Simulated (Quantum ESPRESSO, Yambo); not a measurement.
# Quasiparticle gap of SnS2 (1T monolayer) in Yambo, part 2 of 3

How does a plane-wave GW calculation on SnS2 (1T monolayer) run from the first input to the gap?

Quantum ESPRESSO 7.5 and Yambo 5.3.0; PBE and many-body steps on it, plane waves. Known limits of the many-body steps: not at the basis limit; exchange with frozen shells missing.

So far. Step 2 (Ground state): The gap is indirect, with the least direct gap 0.22 eV higher. Step 3 (Bands along the symmetry lines): The gap is 1.560 eV, −0.063 eV from the run before at this level.

### 4. Empty states on the mesh, 6×6×1 mesh, 218 bands

Level of this step: DFT, PBE with spin-orbit coupling, plane waves, norm-conserving pseudopotentials (Quantum ESPRESSO).

The sums over transitions need many empty states on a uniform mesh; this step solves for them.

Input file pw.in:

```
&control
  calculation = 'nscf'
  prefix = 'x'
  outdir = 'o'
  pseudo_dir = 'pseudo'
/
&system
  ibrav = 0
  nat = 3
  ntyp = 2
  ecutwfc = 64.0
  nbnd = 218
  force_symmorphic = .true.
  noncolin = .true.
  lspinorb = .true.
/
&electrons
  conv_thr = 1e-9
  electron_maxstep = 80
  diago_full_acc = .true.
  diago_thr_init = 5e-6
/
ATOMIC_SPECIES
  Sn 118.71 Sn.upf
  S 32.06 S.upf
CELL_PARAMETERS angstrom
  3.7050159767 -0.0000000002 0.0000000000
  -1.8525079882 3.2086379573 0.0000000000
  0.0000000000 0.0000000000 15.0000000000
ATOMIC_POSITIONS crystal
  Sn 0.0000000000 0.0000000000 0.5000000000
  S 0.3333333333 0.6666666667 0.5986845022
  S 0.6666666667 0.3333333333 0.4013154978
K_POINTS automatic
  6 6 1 0 0 0
```

Run with:

```console
OMP_NUM_THREADS=1 mpirun -n 4 pw.x -nk 4 -in pw.in > pw.out
```

The log of the run:

```text
[banner, memory and clock lines left out]
Program PWSCF v.7.5 starts

     Atomic positions and unit cell read from directory:
     o/x.save/

     Message from routine setup:
     using ibrav=0 with symmetry is DISCOURAGED, use correct ibrav instead

     G-vector sticks info

     bravais-lattice index     =            0
     lattice parameter (alat)  =       7.0015  a.u.
     unit-cell volume          =    1203.3686 (a.u.)^3
     number of atoms/cell      =            3
     number of atomic types    =            2
     number of electrons       =        26.00
     number of Kohn-Sham states=          218
     kinetic-energy cutoff     =      64.0000  Ry
     charge density cutoff     =     256.0000  Ry
     Exchange-correlation= PBE
                           (   1   4   3   4   0   0   0)
     Non magnetic calculation with spin-orbit

     celldm(1)=   7.001465  celldm(2)=   0.000000  celldm(3)=   0.000000
     celldm(4)=   0.000000  celldm(5)=   0.000000  celldm(6)=   0.000000

     crystal axes: (cart. coord. in units of alat)
               a(1) = (   1.000000  -0.000000   0.000000 )
               a(2) = (  -0.500000   0.866025   0.000000 )
               a(3) = (   0.000000   0.000000   4.048566 )

     reciprocal axes: (cart. coord. in units 2 pi/alat)
               b(1) = (  1.000000  0.577350 -0.000000 )
               b(2) = (  0.000000  1.154701 -0.000000 )
               b(3) = ( -0.000000 -0.000000  0.247001 )
     Pseudo is Norm-conserving + core correction, Zval = 14.0
     Generated using ONCVPSP code by D. R. Hamann
     Using radial grid of 1668 points, 10 beta functions with:
     Pseudo is Norm-conserving + core correction, Zval =  6.0
     Generated using ONCVPSP code by D. R. Hamann
     Using radial grid of 1146 points, 10 beta functions with:
     Sn               14.00   118.71000     Sn( 1.00)
     S                 6.00    32.06000     S ( 1.00)

     12 Sym. Ops., with inversion, found

   Cartesian axes

     site n.     atom                  positions (alat units)
         1        Sn     tau(   1) = (   0.0000000   0.0000000   2.0242828  )
         2        S      tau(   2) = (  -0.0000000   0.5773503   2.4238134  )
         3        S      tau(   3) = (   0.5000000   0.2886751   1.6247521  )

     number of k points=     7
                       cart. coord. in units 2pi/alat
        k(    1) = (   0.0000000   0.0000000   0.0000000), wk =   0.0277778
        k(    2) = (   0.0000000   0.1924501   0.0000000), wk =   0.1666667
        k(    3) = (   0.0000000   0.3849002   0.0000000), wk =   0.1666667
        k(    4) = (  -0.0000000  -0.5773503   0.0000000), wk =   0.0833333
        k(    5) = (   0.1666667   0.2886751   0.0000000), wk =   0.1666667
        k(    6) = (   0.1666667   0.4811252   0.0000000), wk =   0.3333333
        k(    7) = (   0.3333333   0.5773503   0.0000000), wk =   0.0555556

     Dense  grid:    83179 G-vectors     FFT dimensions: (  36,  36, 150)

     The potential is recalculated from file :
     o/x.save/charge-density

     Starting wfcs are   34 randomized atomic wfcs +  184 random wfcs

     Band Structure Calculation

     End of band structure calculation

          k = 0.0000 0.0000 0.0000 ( 10387 PWs)   bands (ev):

   -23.0994 -23.0994 -23.0727 -23.0727 -22.0793 -22.0793 -22.0389 -22.0389
   -22.0351 -22.0351 -14.9904 -14.9904 -13.3073 -13.3073  -6.5690  -6.5690
    -2.5166  -2.5166  -2.2720  -2.2720  -2.1542  -2.1542  -1.8900  -1.8900
[...]
[... 16 further rows ...]
[...]
39.0049  39.0106

          k = 0.0000 0.1925 0.0000 ( 10387 PWs)   bands (ev):

[...]
[... 16 further rows ...]
[...]
38.3461  38.3462

          k = 0.0000 0.3849 0.0000 ( 10378 PWs)   bands (ev):

[...]
15.8579  15.8579  15.9232  15.9232  16.2583  16.2583  16.3739  16.3739
     [... 16 further rows ...]
    36.3746  36.3746  36.6364  36.6364  36.7338  36.7338  36.9197  36.9197
    37.1084  37.1085

          k =-0.0000-0.5774 0.0000 ( 10420 PWs)   bands (ev):

     [... further k-points ...]

     highest occupied, lowest unoccupied level (ev):    -1.7617   -0.2020

     XML data file, pseudopotentials, collected wavefunctions
```

Elapsed: 2.3 min, on 4 MPI ranks of Arm Neoverse V1, shared host; peak memory 1.8 GiB.

This step gave:

* gap: 1.560 eV
* k of the valence top: 0, 0.1667, 0
* k of the conduction bottom: 0, -0.5, 0
* least direct gap: 1.795 eV
* k points computed: 7
* lowest point of the top converged band, above the valence top: 38.68 eV

On this mesh the gap is 1.560 eV.

### 5. Conversion and set-up

This step: Yambo 5.3.0; conversion and set-up on PBE with spin-orbit coupling, plane waves, norm-conserving pseudopotentials.

The states are converted to the many-body program's format and the q mesh is built.

Run with:

```console
(cd o/x.save; p2y > p2y.log; mv SAVE ../..); yambo > setup.log
```

The log of the run:

```text
 Yambo, version 5.3.0

 [02] CORE Variables Setup
 =========================

  [02.01] Unit cells
  ==================

  Cell kind             :  HCP
  Atoms in the cell     :  Sn  S
  number of Sn atoms    :  1
  number of S  atoms    :  2

  List of atomic masses
  Mass of Sn    :  118.7100
  Mass of S     :  32.06000

  List of atomic coordinates    : [cc]
  Sn1       :   0.00000   0.00000  14.17295  order 1
  S1       : -0.16110E-09   4.0423       16.970      order 2
  S2       :   3.50073   2.02115  11.37565  order 3

  Alat factors          :   7.00147   6.06345  28.34589 [a.u.]
  Direct lattice volume :   1203.37    [a.u.]
  Direct lattice vectors:  A[ 1 ]  A[ 2 ]  A[ 3 ]
   A[ 1 ]:   1.0000     -0.62332E-10   0.0000      [iru]
    7.0015     -0.37795E-09   0.0000      [cc]
   A[ 2 ]: -0.500000  1.000000  0.000000  [iru]
  -3.500733  6.063447  0.000000  [cc]
   A[ 3 ]:  0.000000  0.000000  1.000000  [iru]
    0.00000   0.00000  28.34589  [cc]

  Recip. lattice volume :  0.206130 [a.u.]
  Recip. lattice vectors:  B[ 1 ]  B[ 2 ]  B[ 3 ]
   B[ 1 ]:  1.000000  0.500000  0.000000  [iku]
   0.897410  0.518120 -0.000000  [cc]
   B[ 2 ]:  0.62332E-10   1.0000       0.0000      [iku]
   0.55937E-10   1.0362      -0.0000      [cc]
   B[ 3 ]:  0.000000  0.000000  1.000000  [iku]
  -0.000000 -0.000000  0.221661  [cc]

  [02.02] Symmetries
  ==================

  Inversion symmetry    : yes
  Spatial inversion     : yes
  Inversion index       :   7
  K-space Time-reversal : no
  Magnetic symmetries   : no
  Group table correct   : yes
  Symmetries units      :  [cc]

   [S  1]:   1.0000      0.34850E-26   0.0000     -0.10928E-15   1.0000       0.0000       0.0000       0.0000       1.0000
   [S  2]:   1.0000     -0.10796E-09   0.0000     -0.93498E-10  -1.0000       0.0000       0.0000       0.0000      -1.0000
   [S  3]: -0.500000  0.866025  0.000000 -0.866025 -0.500000  0.000000  0.000000  0.000000  1.000000
[...]
[S 11]:  0.500000  0.866025  0.000000  0.866025 -0.500000  0.000000  0.000000  0.000000  1.000000
   [S 12]:  0.500000 -0.866025  0.000000 -0.866025 -0.500000  0.000000  0.000000  0.000000  1.000000

  [02.03] Reciprocal space
  ========================

  nG shells         :   3919
  nG charge         :   83179
  nG WFs            :  12783
  nC WFs            :  10455
  G-vecs. in first 80 shells:  [ Number ]
     1    3    5    7    9   15   27   29   41
    53   55   67   79   81   93   95  101  113
   125  137  149  151  163  175  181  193  205
[...]
787   811   823   835   847   871   873   885
  ...
  Shell energy in first 80 shells:  [ mHa ]
[...]
4583.28      4604.27      4642.68      4688.69      4815.10      4832.07      4856.64      4930.34      4962.05
    5053.17      5120.17      5148.32      5225.14      5330.55      5352.00      5446.24      5527.54      5685.21
[...]
K/Q-points units:
  rlu = crystal or reduced units; cc = cartesian coordinates; iku = interal k-units

  K [1]          [rlu]:  0.000000  0.000000  0.000000
         WF components:  10387
  K [2]          [rlu]:  0.37768E-26  0.16667       0.0000
         WF components:  10387
  K [3]          [rlu]:  0.75536E-26  0.33333       0.0000
         WF components:  10378
  K [4]          [rlu]:  0.52571E-26 -0.50000       0.0000
         WF components:  10420
  K [5]          [rlu]:  0.166667  0.166667  0.000000
         WF components:  10391
  K [6]          [rlu]:  0.166667  0.333333  0.000000
         WF components:  10418
  K [7]          [rlu]:  0.333333  0.333333  0.000000
         WF components:  10455

  [02.05] Energies & Occupations
  ==============================

  [X] === General ===
  [X] Electronic Temperature                        :  0.000000  0.000000 [eV K]
  [X] Bosonic    Temperature                        :  0.000000  0.000000 [eV K]
  [X] Finite Temperature mode                       : no
  [X] El. density                                   :  0.14580E+24 [cm-3]
  [X] Fermi Level                                   : -1.761697 [eV]

  [X] === Gaps and Widths ===
  [X] Conduction Band Min                           :  1.559710 [eV]
  [X] Valence Band Max                              :  0.000000 [eV]
  [X] Filled Bands                                  :  26
  [X] Empty Bands                                   :   27  218
  [X] Direct Gap                                    :  1.794933 [eV]
  [X] Direct Gap localized at k                     :   4
  [X] Indirect Gap                                  :  1.559710 [eV]
  [X] Indirect Gap between kpts                     :   2   4
  [X] Last valence band width                       :  0.557749 [eV]
  [X] 1st conduction band width                     :  1.272470 [eV]

  E @ K [1]:  [eV]
  -21.33772 -21.33772 -21.31101 -21.31101 -20.31759 -20.31759 -20.27723 -20.27723
[...]
occ @ K [1]
[...]
E @ K [2]:  [eV]
[...]
occ @ K [2]
[...]
E @ K [3]:  [eV]
[...]
occ @ K [3]
[...]
E @ K [4]:  [eV]
[...]
occ @ K [4]
[...]
E @ K [5]:  [eV]
[...]
occ @ K [5]
[...]
E @ K [6]:  [eV]
[...]
occ @ K [6]
[...]
E @ K [7]:  [eV]
[...]
occ @ K [7]
[...]
0.000000  0.000000  0.000000  0.000000  0.000000  0.000000  0.000000  0.000000
   0.000000  0.000000  0.000000  0.000000  0.000000  0.000000  0.000000  0.000000

 [03] Transferred momenta grid and indexing
 ==========================================

 IBZ Q-points                                      :   7
 BZ  Q-points                                      :   36

 K/Q-points units:
 rlu = crystal or reduced units; cc = cartesian coordinates; iku = interal k-units

 Q [1]          [rlu]:  0.000000  0.000000  0.000000
 Q [2]          [rlu]: -0.21031E-16  0.16667       0.0000
 Q [3]          [rlu]: -0.42063E-16  0.33333       0.0000
 Q [4]          [rlu]:  0.63094E-16 -0.50000       0.0000
 Q [5]          [rlu]:  0.166667  0.166667  0.000000
 Q [6]          [rlu]:  0.166667  0.333333  0.000000
 Q [7]          [rlu]:  0.333333  0.333333  0.000000

  [03.01] X indexes
  =================

   [03.01.01] Sigma indexes
   ========================

 [06] Game Over & Game summary
```

(Part 2 of 3 ends here.)

[Paths, hosts, dates, memory and timing lines, banners, echoed tables and standing remarks are left out of the program output.]

[Logs are printed without paths, hosts, clocks, repeated set-up lines and the standing remarks that a program may print on its own settings, such as how far it seeks lower states.]

[Runs of the session that timed out or met a known fault of the program may be left out.]

[Hosts, paths, dates, database ids (printed as entryN), source tags and the programs' standing remarks are cut or masked in the printed files.]
